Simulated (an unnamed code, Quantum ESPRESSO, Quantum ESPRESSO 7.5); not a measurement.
# 1T-CaBr2, 1 layer: biaxial strain by an ASE script

Aim: band edges, gap and stiffness of 1T-CaBr2, 1 layer under biaxial strain.

Calculated with Quantum ESPRESSO 7.5; plane-wave DFT, PBE, GBRV ultrasoft pseudopotentials (geometry by the unnamed code with PAW datasets; geometry under PBE).

### 1. Starting point

The cell holds 3 atoms: 2 Br and 1 Ca. Cell: a = 4.270 Å, b = 4.270 Å, c = 18.024 Å, α = 90.0°, β = 90.0°, γ = 120.0°. It derives from CaBr2. Vacuum lies along c.

This sheet is a model structure: its symmetry is held, and its stability is not tested here.

### 2. Geometry from the unnamed code

A relaxation in the unnamed code fixes the structure of this slab for the runs on it.

The input, input.yaml:

```yaml
crystal:
  lattice:
    - [4.27, 0.0, 0.0]
    - [-2.135, 3.6979284742, 0.0]
    - [0.0, 0.0, 18.0239250432]
  atoms:
    - { symbol: Br, position: [0.6666666667, 0.3333333333, 0.4161135814] }
    - { symbol: Ca, position: [0.0, 0.0, 0.5] }
    - { symbol: Br, position: [0.3333333333, 0.6666666667, 0.5838864186] }
kpoints:
  mp_grid: { grid: [6, 6, 1] }
hamiltonian:
  xc: pbe
scf:
  occupations: { method: fermi_dirac, width: 0.05 }
  convergence: { dr2_threshold: 1.0e-08 }
efield:
  axis: 3
  dipole_correction: true
  ramp_position: 0.97
  ramp_width: 0.04
relax:
  f_tol: 0.01
  cell: { fix: [c, alpha, beta] }
output:
  write_potential: true
  write_density: true
  volumetric_format: npy
```

On the command line:

```bash
$ dft run input.yaml --threads 4 --pin off --max-ram 8192MiB --backend cpu --events-out ev --progress --plain --runs-dir out
```

Numbers of over 12 decimals in the logs are rounded to 6 here.

The program printed:

```text
Warning: relax.cell: scf.convergence.dr2_threshold = 1e-8 eV is looser than the 3e-10 eV advised for a relaxation that steers and ends on the stress (1e-10 eV for each atom of the cell: 3). What an SCF threshold leaves in a stress goes as its square root, and in the free energy as the threshold itself, and one threshold admits the most on a small cell: [figures from the program's tests cut] Set scf.convergence.dr2_threshold to 3e-10 eV or tighter. The threshold is an SCF's pass mark: one that does not reach it within its budget of iterations ends unconverged, or closes short of it on a stop that the run arms, and scf.convergence.dr2_threshold's page says what that costs each kind of run
Engine: dft, aarch64-unknown-linux-gnu
Pseudopotentials: kind: paw
Pseudopotential: Br, paw, valence charge 7, recommended cutoff 420 eV (normal), Br.paw
Pseudopotential: Ca, paw, valence charge 10, recommended cutoff 420 eV (normal), Ca.paw
Functional definition: PBE
  parameter kappa = 0.804
  parameter beta = 0.066725
  exchange = pbe_x(kappa = kappa, mu = beta*pi^2/3)
  correlation = pbe_c(beta = beta)
Crystal: 3 atoms, lattice volume = 284.601 Å³
Basis set: ecut = 420 eV, 5563 PW (Γ), exchange–correlation on 60×60×250 points (8 copies of the dense FFT grid, shifted against one another)
Bands: 16, of which v1, the nominal top of the filled ones, is band 12 counted from 1 (11 counted from 0)
Symmetry: 6 space group operations
k-points: 7 of 36 (time reversal used)
Non-local potential: Br, projectors of the file, l = 0: 2, l = 1: 2, l = 2: 2
Non-local potential: Ca, projectors of the file, l = 0: 3, l = 1: 2, l = 2: 2
PAW form: soft (Blöchl's): semilocal exchange-correlation on the pseudo side does not see the compensation charge
PAW one-centre angular grid: Br, 110 points (default); XC on 64 Gauss nodes
PAW one-centre angular grid: Ca, 110 points (default); XC on 64 Gauss nodes
Initial density: superposition of atomic densities (neutral atoms: chi_scale 0, normalization atom), corrected by the library's trained network
Initial wavefunctions: pseudopotential atomic-orbital guess
Functional: x = pbe(κ = 0.804, μ = 0.219515), c = pbe(β = 0.066725)
SCF iter   1: F=—  HF=-7389.410195 eV  |F-HF|=—  |Δ(HF+E_count)|=         —  Δρ=3.38e-4  dr2=1.14e-3  ethr=1.77e-3  p=-0.000 e·Å  D=-2.92e-4 V/Å  ΔV_dip=0.01 eV  dr2_dipole=4.57e-7  V_vac-E_F(+/−)=4.92/4.91 eV  ⟨swp⟩=14.1  Hψ=1083  notcnv=0
efield: sawtooth ramp at fractional position 0.9700 (set: `efield.ramp_position`, or a place that a band, a saddle search or an elastic batch's reference lends), width 0.0400; the density the first Hamiltonian is built on has a dipole p = -0.000 e·Å; the dipole correction subtracts the counter field D = -2.92e-4 V/Å, which shifts the + side's vacuum level by +0.01 eV against the − side's; the planar-averaged density in the ramp window peaks in size at 1.6e-5 e/Å³
preconditioner: auto → Resta (q_TF=auto, 1.807 Å⁻¹)  ε∞=1.8  [insulator: Δε(μ)=5.046 eV  Ē_g=10.059 eV  σ=0.050 eV  W_gap=1.00  n_scr=28 (ndim 8)  ℏωp=8.8 eV  f_vac=0.639  D(μ)=0.00/eV (n_scr^D=0)  ε∞_Penn≈1.8  vacuum switching on, ρ_ref=7.3e-3 e/Å³]
SCF iter   2: F=—  HF=-7389.411949 eV  |F-HF|=—  |Δ(HF+E_count)|=   1.75e-3  Δρ=3.77e-4  dr2=1.04e-3  ethr=4.74e-6  p=-0.000 e·Å  D=-6.40e-6 V/Å  ΔV_dip=0.00 eV  dr2_dipole=6.35e-8  V_vac-E_F(+/−)=4.97/4.97 eV  ⟨swp⟩=2.4  Hψ=263  notcnv=0
SCF iter   3: F=—  HF=-7389.411746 eV  |F-HF|=—  |Δ(HF+E_count)|=   2.03e-4  Δρ=1.75e-4  dr2=1.77e-4  ethr=4.35e-6  p=-0.000 e·Å  D=-4.75e-5 V/Å  ΔV_dip=0.00 eV  dr2_dipole=2.17e-10  V_vac-E_F(+/−)=4.97/4.97 eV  ⟨swp⟩=2.1  Hψ=148  notcnv=0
SCF iter   4: F=—  HF=-7389.411827 eV  |F-HF|=—  |Δ(HF+E_count)|=   8.10e-5  Δρ=7.42e-5  dr2=4.63e-5  ethr=7.37e-7  p=-0.000 e·Å  D=-8.15e-6 V/Å  ΔV_dip=0.00 eV  dr2_dipole=5.47e-10  V_vac-E_F(+/−)=4.99/4.99 eV  ⟨swp⟩=2.3  Hψ=182  notcnv=0
SCF iter   5: F=—  HF=-7389.411820 eV  |F-HF|=—  |Δ(HF+E_count)|=   6.84e-6  Δρ=2.19e-5  dr2=5.86e-6  ethr=1.93e-7  p=-0.000 e·Å  D=-2.82e-5 V/Å  ΔV_dip=0.00 eV  dr2_dipole=1.03e-8  V_vac-E_F(+/−)=4.99/4.99 eV  ⟨swp⟩=2.0  Hψ=146  notcnv=0
SCF iter   6: F=—  HF=-7389.411608 eV  |F-HF|=—  |Δ(HF+E_count)|=   2.12e-4  Δρ=1.07e-5  dr2=1.19e-6  ethr=2.44e-8  p=0.000 e·Å  D=1.46e-5 V/Å  ΔV_dip=-0.00 eV  dr2_dipole=2.95e-9  V_vac-E_F(+/−)=4.99/4.99 eV  ⟨swp⟩=2.1  Hψ=149  notcnv=0
SCF iter   7: F=—  HF=-7389.411608 eV  |F-HF|=—  |Δ(HF+E_count)|=   3.30e-7  Δρ=3.78e-6  dr2=1.50e-7  ethr=4.97e-9  p=-0.000 e·Å  D=-1.26e-5 V/Å  ΔV_dip=0.00 eV  dr2_dipole=2.23e-9  V_vac-E_F(+/−)=4.99/4.99 eV  ⟨swp⟩=2.3  Hψ=153  notcnv=0
SCF iter   8: F=—  HF=-7389.411608 eV  |F-HF|=—  |Δ(HF+E_count)|=   4.24e-8  Δρ=1.08e-6  dr2=1.20e-8  ethr=6.24e-10  p=0.000 e·Å  D=1.16e-6 V/Å  ΔV_dip=-0.00 eV  dr2_dipole=2.12e-11  V_vac-E_F(+/−)=4.99/4.99 eV  ⟨swp⟩=2.0  Hψ=154  notcnv=0
SCF iter   9: F=-7389.411608 eV  HF=-7389.411608 eV  |F-HF|=1.00e-11  |Δ(HF+E_count)|=   3.28e-9  Δρ=1.43e-7  dr2=1.19e-10  ethr=4.17e-11  p=-0.000 e·Å  D=-2.17e-7 V/Å  ΔV_dip=0.00 eV  dr2_dipole=1.68e-12  V_vac-E_F(+/−)=4.99/4.99 eV  ⟨swp⟩=9.0  Hψ=717  notcnv=0
SCF 1 converged in 9 iterations: F = -7389.411608 eV  dr2 = 1.19e-10
  greatest PAW one-centre occupation: 0.995 electrons in one spin orbital (limit 2), on the Ca atom at site 1 (counted from 0), in its partial waves of l = 0
relax step   1: F+E_penalty+E_count = -7389.41160763 eV  Δ(F+E_penalty+E_count) = +0.000e0 eV  max|allowed force component| = 2.252e-1 eV/Å  Δτ_max = 0.0000 Å  P = +0.353 GPa  Ω = 284.601 Å³  fix = [c, alpha, beta]  reactions: c +0.383 GPa  (9 SCF iters, accepted)
Crystal: 3 atoms, lattice volume = 284.364 Å³
Initial density: handed on by an earlier stage of this run
Initial wavefunctions: those handed on with the density
iter 1 solved again at ethr=1.01e-4 eV; its pass at ethr=3.10e-3 eV (dr2=2.42e-2 eV) is discarded
SCF iter   1: F=—  HF=-7389.426747 eV  |F-HF|=—  |Δ(HF+E_count)|=         —  Δρ=1.47e-3  dr2=2.34e-2  ethr=1.01e-4  p=-0.000 e·Å  D=-1.50e-7 V/Å  ΔV_dip=0.00 eV  dr2_dipole=2.07e-12  V_vac-E_F(+/−)=5.01/5.01 eV  ⟨swp⟩=1.6  Hψ=871  notcnv=0
[...]
preconditioner: auto → Resta (q_TF=auto, 1.806 Å⁻¹)  ε∞=1.8  [insulator: Δε(μ)=4.991 eV  Ē_g=9.900 eV  σ=0.050 eV  W_gap=1.00  n_scr=28 (ndim 8)  ℏωp=8.8 eV  f_vac=0.633  D(μ)=0.00/eV (n_scr^D=0)  ε∞_Penn≈1.8  vacuum switching on, ρ_ref=7.1e-3 e/Å³]
SCF iter   2: F=—  HF=-7389.424536 eV  |F-HF|=—  |Δ(HF+E_count)|=   7.77e-4  Δρ=2.28e-4  dr2=1.57e-4  ethr=1.24e-5  p=0.000 e·Å  D=5.29e-7 V/Å  ΔV_dip=-0.00 eV  dr2_dipole=6.27e-13  V_vac-E_F(+/−)=5.07/5.07 eV  ⟨swp⟩=2.0  Hψ=154  notcnv=0
SCF iter   3: F=—  HF=-7389.424511 eV  |F-HF|=—  |Δ(HF+E_count)|=   2.47e-5  Δρ=9.66e-5  dr2=3.30e-5  ethr=6.53e-7  p=0.000 e·Å  D=2.19e-7 V/Å  ΔV_dip=-0.00 eV  dr2_dipole=1.88e-13  V_vac-E_F(+/−)=5.07/5.07 eV  ⟨swp⟩=2.1  Hψ=172  notcnv=0
SCF iter   4: F=—  HF=-7389.424533 eV  |F-HF|=—  |Δ(HF+E_count)|=   2.14e-5  Δρ=1.42e-5  dr2=5.85e-7  ethr=1.37e-7  p=0.000 e·Å  D=5.09e-7 V/Å  ΔV_dip=-0.00 eV  dr2_dipole=1.03e-13  V_vac-E_F(+/−)=5.07/5.07 eV  ⟨swp⟩=2.3  Hψ=171  notcnv=0
SCF iter   5: F=—  HF=-7389.424320 eV  |F-HF|=—  |Δ(HF+E_count)|=   2.12e-4  Δρ=2.64e-6  dr2=2.19e-8  ethr=2.44e-9  p=0.000 e·Å  D=2.93e-7 V/Å  ΔV_dip=-0.00 eV  dr2_dipole=1.86e-13  V_vac-E_F(+/−)=5.07/5.07 eV  ⟨swp⟩=2.3  Hψ=173  notcnv=0
SCF iter   6: F=-7389.424320 eV  HF=-7389.424320 eV  |F-HF|=8.59e-10  |Δ(HF+E_count)|=   1.35e-8  Δρ=5.62e-7  dr2=6.89e-10  ethr=4.17e-11  p=0.000 e·Å  D=5.02e-7 V/Å  ΔV_dip=-0.00 eV  dr2_dipole=2.91e-14  V_vac-E_F(+/−)=5.07/5.07 eV  ⟨swp⟩=9.0  Hψ=735  notcnv=0
SCF 3 converged in 6 iterations: F = -7389.424320 eV  dr2 = 6.89e-10
relax step   3: F+E_penalty+E_count = -7389.42432043 eV  Δ(F+E_penalty+E_count) = -4.194e-3 eV  max|allowed force component| = 2.205e-3 eV/Å  Δτ_max = 0.0350 Å  P = +0.022 GPa  Ω = 285.569 Å³  energy of the carried Pulay correction = -1.822e-5 eV  fix = [c, alpha, beta]  reactions: c -0.004 GPa  (6 SCF iters, accepted)
Initial wavefunctions: pseudopotential atomic-orbital guess (no wavefunctions were taken with the density)
iter 1 solved again at ethr=1.29e-5 eV; its pass at ethr=3.10e-3 eV (dr2=3.09e-3 eV) is discarded
SCF iter   1: F=—  HF=-7389.424531 eV  |F-HF|=—  |Δ(HF+E_count)|=         —  Δρ=4.58e-6  dr2=2.13e-8  ethr=1.29e-5  p=0.000 e·Å  D=5.02e-7 V/Å  ΔV_dip=-0.00 eV  dr2_dipole=2.52e-12  V_vac-E_F(+/−)=5.07/5.07 eV  ⟨swp⟩=3.4  Hψ=1262  notcnv=0
efield: sawtooth ramp at fractional position 0.9700 (set: `efield.ramp_position`, or a place that a band, a saddle search or an elastic batch's reference lends), width 0.0400; the density the first Hamiltonian is built on has a dipole p = 0.000 e·Å; the dipole correction subtracts the counter field D = 5.02e-7 V/Å, which shifts the + side's vacuum level by -0.00 eV against the − side's; the planar-averaged density in the ramp window peaks in size at 6.2e-8 e/Å³
eigensolver tolerance schedule: the retry pair's looser diagonalisation over-reported the residual by 145325.16 of it (diagonalisation noise at an unbounded share of the residual, at the tolerance the schedule requests for it); recorded, not acted on — ethr = c·dr2/N_el stays at c = 1.0e-1
preconditioner: auto → Resta (q_TF=auto, 1.806 Å⁻¹)  ε∞=1.8  [insulator: Δε(μ)=5.023 eV  Ē_g=9.939 eV  σ=0.050 eV  W_gap=1.00  n_scr=28 (ndim 8)  ℏωp=8.8 eV  f_vac=0.633  D(μ)=0.00/eV (n_scr^D=0)  ε∞_Penn≈1.8  vacuum switching on, ρ_ref=7.2e-3 e/Å³]
SCF iter   2: F=—  HF=-7389.424340 eV  |F-HF|=—  |Δ(HF+E_count)|=   1.90e-4  Δρ=2.63e-6  dr2=9.60e-9  ethr=4.17e-11  p=-0.000 e·Å  D=-6.82e-8 V/Å  ΔV_dip=0.00 eV  dr2_dipole=1.59e-12  V_vac-E_F(+/−)=5.07/5.07 eV  ⟨swp⟩=13.6  Hψ=1202  notcnv=0
SCF iter   3: F=-7389.424341 eV  HF=-7389.424341 eV  |F-HF|=6.79e-7  |Δ(HF+E_count)|=   2.30e-7  Δρ=1.78e-6  dr2=3.13e-9  ethr=4.00e-11  p=0.000 e·Å  D=1.91e-7 V/Å  ΔV_dip=-0.00 eV  dr2_dipole=2.44e-13  V_vac-E_F(+/−)=5.07/5.07 eV  ⟨swp⟩=6.4  Hψ=681  notcnv=0
SCF 4 converged in 3 iterations: F = -7389.424341 eV  dr2 = 3.13e-9
relax step   4: F+E_penalty+E_count = -7389.42434140 eV  Δ(F+E_penalty+E_count) = -2.097e-5 eV  max|allowed force component| = 2.212e-3 eV/Å  Δτ_max = 0.0000 Å  P = +0.022 GPa  Ω = 285.569 Å³  fix = [c, alpha, beta]  reactions: c -0.004 GPa  stress off target by 3.52e-2 GPa on what of the cell is left free  SCF on the basis re-selected at this cell (its energy is not comparable with the rows above)  (3 SCF iters)
basis re-selected at this cell: Δ(F+E_penalty+E_count) = -2.097e-5 eV, ΔP = -0.000 GPa vs the last step (what re-selecting the basis moved, of the pressure what is left beyond the Pulay correction that the steps carried, after the strain that the cell walked since its last selection, with what the two solves' SCF thresholds leave and, on support functions, any second-order correction that the steps lacked; it is no m [...]
WARN: The output density's exchange-correlation potential varies sharply where the density is thin. Do not read a vacuum level from v_tot or v_xc, or from such a field of the output density. On a cell that repeats whose density bears no net charge and no dipole along the vacuum's axis use v_es (v_loc + v_h of the components); under efield.dipole_correction with no amplitude use v_es + v_field, which holds any externa [...]
SCF converged after 3 iterations
Free energy (F): -7389.424341 eV
Harris-Foulkes:  -7389.424341 eV  (|F-HF|=6.79e-7)
Internal energy: -7389.424341 eV  (E = F + TS)
E sigma→0 (E₀):  -7389.424341 eV
Fermi energy:    -1.829477 eV
Dipole field:    D = 0.000001 V/Å  (p = 0.000001 e·Å, saw-weighted, corrected)
Work function:   Φ+ = 5.0732 eV   Φ− = 5.0732 eV
Levels:          The Fermi level and band energies are counted from a zero that moves with the ramp; work functions are not
--- Per-component energies (eV) ---
  E_band       = -360.755275
  E_kinetic    = 544.730819
  E_local      = -6757.942525  (includes V_loc(G=0)·N_el)
  E_nonlocal   = 204.004754
  E_hartree    = 3057.687513
  E_xc         = -667.062705
  E_vxc        = -379.288932  (∫ρ·V_xc dr)
  E_paw        = -5351.530218  (= ΣΔE_a)
  E_vpaw       = -87.633175  (= ΣTr[D̂ρ^β])
  E_aug_tail   = -0.000006  (compensation charges beyond the density's cutoff)
  E_efield     = 0.000000  (sawtooth field / dipole correction)
  E_vefield    = -0.000003  (∫n·V_field dr)
  E_ewald      = 1580.688026
  E_smearing   = -0.000000  (= −TS)
  E_closure    = 0.000000  (closes the sum)
  Σ components = -7389.424341   (vs F -7389.424341, Δ=0.00e0)
--- Forces (eV/Å), atoms counted from 1 ---
  atom   1  Br     0.00000000    -0.00000000     0.00221178
  atom   2  Ca    -0.00000000     0.00000000    -0.00000620
  atom   3  Br    -0.00000000     0.00000000    -0.00220576
  max |Σ_I F_I| component: 1.83e-7 eV/Å
--- Stress (GPa, compression-positive) ---
        0.035220       0.000000      -0.000000
        0.000000       0.035220       0.000000
       -0.000000       0.000000      -0.003882
  P = ⅓ Tr σ = 0.0222 GPa (0.222 kbar)
--- Band table (eV; the first three rows and the last of 7) ---
  k-point 0: bands = [... 8 lower, -5.0663, -4.4875, -4.3689, -4.3689, 0.9105, 1.3583, 1.3583, 1.8037]
  k-point 1: bands = [... 8 lower, -5.0607, -4.8068, -4.4994, -4.3736, 1.0924, 1.6188, 1.6553, 1.8499]
  k-point 2: bands = [... 8 lower, -5.1116, -5.0342, -4.7541, -4.5103, 0.7932, 2.0382, 2.1190, 2.3502]
  k-point 6: bands = [... 8 lower, -5.7121, -5.0850, -4.8343, -4.8343, 1.6318, 1.8101, 1.8101, 2.8231]
--- Relaxed structure (3 steps of the walk, 3 accepted, 1 SCFs on fresh bases) ---
  F+E_penalty+E_count = -7389.42434140 eV   max|allowed force component| = 2.212e-3 eV/Å   (the final SCF, on the basis selected at the relaxed cell)
  cell:  # Å, volume = 285.5692 Å³
    - [4.277260, 2.686872737743297e-19, 0]
    - [-2.138630, 3.704216, 0]
    - [0, 0, 18.0239250432]
  atoms:
    - { symbol: Br, position: [0.666667, 0.333333, 0.413192] }
    - { symbol: Ca, position: [0, 0, 0.500000] }
    - { symbol: Br, position: [0.333333, 0.666667, 0.586808] }
```

Run time: 3.2 s. Hardware: 4 threads of Arm Neoverse V2, shared host; peak memory 0.47 GiB; 11 s of CPU time.

The steps of the relaxation:

```
step  energy less that of the first step (eV)  largest force component (eV/Å)  pressure (GPa)  volume (Å³)
   1                                   0.0000                          0.2252            0.35       284.60
   2                                  -0.0085                          0.1217           -0.12       284.36
   3                                  -0.0127                          0.0022            0.02       285.57
  4*                                  -0.0127                          0.0022            0.02       285.57
```

Relaxation steps marked * repeat the geometry before them on a plane-wave basis chosen anew for their cell, so energy and pressure can jump there.

Forces are held to the 6 operations that the run works with; a distortion that breaks them can't arise in this run.

```
cell as run  before  after  change
      a (Å)   4.270  4.277  +0.2 %
      b (Å)   4.270  4.277  +0.2 %
```

The atoms that moved most (Å, along periodic axes as changes of fractional coordinates times the final cell, across vacuum about the mean position):

```
atom     dx     dy      dz  length
 Br1  0.000  0.000  -0.053   0.053
 Br3  0.000  0.000   0.053   0.053
```

The relaxed structure:

```xyz
3
Lattice="4.2773 0.0000 0.0000 -2.1386 3.7042 0.0000 0.0000 0.0000 18.0239" Properties=species:S:1:pos:R:3
Br    2.1386    1.2347    7.4473
Ca    0.0000    0.0000    9.0120
Br    0.0000    2.4695   10.5766
```

Read from the output:

| Quantity | Value |
| --- | --- |
| free energy | -7389.4243 eV |
| Fermi energy | -1.829 eV |
| gap by band count | 5.023 eV |
| symmetry operations | 6 |
| dipole along the normal | 1.18e-6 e·Å |
| vacuum level at the upper face over a Fermi level inside the gap | 5.073 eV |
| vacuum level at the lower face over a Fermi level inside the gap | 5.073 eV |

(Part 1 of 2 ends here.)

[Logs are printed without paths, hosts, clocks, repeated set-up lines and the standing remarks that a program may print on its own settings, such as how far it seeks lower states.]

[Hosts, paths, dates, database ids (printed as entryN), source tags and the programs' standing remarks are cut or masked in the printed files.]

[Maps of the electrostatic potential energy from the unnamed code leave out the sawtooth potential of an applied field or a dipole correction, so their vacuum need not be flat; planar profiles and work functions include it.]
